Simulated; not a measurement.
## SrTe (001) on Nb(100): work function and capacitance

How does SrTe (001) on Nb(100) act as a gate dielectric or work-function layer?

Calculated with an electronic-structure code; plane-wave DFT, PBEsol, built-in PAW.

**1. Starting point**

The cell holds 10 atoms: 10 Nb. Cell: a = 4.709 Å, b = 4.709 Å, c = 24.552 Å, α = 90.0°, β = 90.0°, γ = 90.0°. Vacuum lies along c.

**2. The bare metal**

The metal alone, strained to the film's lattice, gives the work function from which the change is counted. The dipole correction removes the false field that a one-sided slab makes across the periodic vacuum, so each face gets a flat vacuum level of its own.

input.yaml reads:

```yaml
crystal:
  lattice:
    - [4.70933116, 0.0, 0.0]
    - [0.0, 4.70933116, 0.0]
    - [0.0, 0.0, 24.5523894266]
  atoms:
    - { symbol: Nb, position: [0.0, 0.0, 0.3665631008] }
    - { symbol: Nb, position: [0.5, 0.5, 0.3665631008] }
    - { symbol: Nb, position: [0.0, 0.5, 0.4332815504] }
    - { symbol: Nb, position: [0.5, 0.0, 0.4332815504] }
    - { symbol: Nb, position: [0.0, 0.0, 0.5] }
    - { symbol: Nb, position: [0.5, 0.5, 0.5] }
    - { symbol: Nb, position: [0.0, 0.5, 0.5667184496] }
    - { symbol: Nb, position: [0.5, 0.0, 0.5667184496] }
    - { symbol: Nb, position: [0.0, 0.0, 0.6334368992] }
    - { symbol: Nb, position: [0.5, 0.5, 0.6334368992] }
kpoints:
  mp_grid: { grid: [8, 8, 1] }
hamiltonian:
  xc: pbesol
scf:
  occupations: { method: fermi_dirac, width: 0.1 }
  convergence: { dr2_threshold: 1.0e-09 }
efield:
  axis: 3
  dipole_correction: true
  ramp_position: 0.97
  ramp_width: 0.06
relax:
  f_tol: 0.01
  max_steps: 90
  constraints: [{ sites: [0, 1, 2, 3] }]
output:
  write_potential: true
  write_density: true
  volumetric_format: npy
```

Run with:

```bash
dft run input.yaml --threads 4 --pin off --max-ram 12288MiB --backend cpu --events-out ev --progress --plain --runs-dir out
```

The runs that follow: film on the metal, relaxed, 12 atoms, units 1; atoms held, 12 atoms, units 1, field 0.1 V/Å; atoms held, 12 atoms, units 1, field -0.1 V/Å; film on the metal, relaxed, 14 atoms, units 2; single point, 14 atoms, units 2, field 0.1 V/Å; atoms held, 14 atoms, units 2, field -0.1 V/Å; film on the metal, relaxed, 16 atoms, units 3; single point, 16 atoms, units 3, field 0.1 V/Å; single point, 16 atoms, units 3, field -0.1 V/Å; film on the metal, relaxed, 20 atoms, units 5; single point, 20 atoms, units 5, field 0.1 V/Å; atoms held, 20 atoms, units 5, field -0.1 V/Å; work function against thickness; varying the input: accuracy = "high"; A changed input.

What does the calculation give for the work function with 5 units?

The thickest film changes the work function by -0.64 eV, to 3.04 eV; no ε of the film was obtained. The change is set by the first layers and then levels off. A fall is what compression of the metal's electron tail, or electrons passing from film to metal, would give.

```
work function of the strained metal : 3.67 eV
work function with 1 unit           : 2.86 eV
work function with 2 units          : 2.98 eV
work function with 3 units          : 2.98 eV
work function with 5 units          : 3.04 eV
```

In some field runs the program warns of electrons in the vacuum, so the response of those films is left out. Film thickness counts from the metal's top layer to the film's top atom, and the fit includes the thinnest film, which has no interior. There is no dispersion term, so a weakly bound film may sit too far out, which weakens the change of the work function. The metal is strained by 0.91 % against its tabulated lattice to fit the film, and one registry was run.

Wall times in the study that this comes from, which may hold more runs than are used here (PBEsol, k-mesh 8×8×1, cutoff 420 eV), all on 4 threads of Arm Neoverse V1, shared host:

| run | formula | atoms | runs | wall time |
| --- | --- | --- | --- | --- |
| relaxation of atoms | Nb | 10 | 1 | 83 s |
| relaxation of atoms | SrNb10Te | 12 | 1 | 3 min |
| SCF | SrNb10Te | 12 | 2 | 66 to 67 s each |
| relaxation of atoms and DOS | SrNb5Te | 14 | 1 | 5 min |
| SCF | SrNb5Te | 14 | 2 | 1.7 to 1.9 min each |
| relaxation of atoms | Sr3Nb10Te3 | 16 | 1 | 6.7 min |
| SCF | Sr3Nb10Te3 | 16 | 2 | 2.5 to 2.7 min each |
| relaxation of atoms | SrNb2Te | 20 | 1 | 15 min |
| SCF | SrNb2Te | 20 | 2 | 4.5 to 5.3 min each |
| SCF (altered settings) | SrNb10Te | 12 | 2 | 69 s to 2.2 min each |

[Logs are printed without paths, hosts, clocks, repeated set-up lines and the standing remarks that a program may print on its own settings, such as how far it seeks lower states.]

[Hosts, paths, dates, database ids (printed as entryN), source tags and the programs' standing remarks are cut or masked in the printed files.]

[Maps of the electrostatic potential energy from the program leave out the sawtooth potential of an applied field or a dipole correction, so their vacuum need not be flat; planar profiles and work functions include it.]
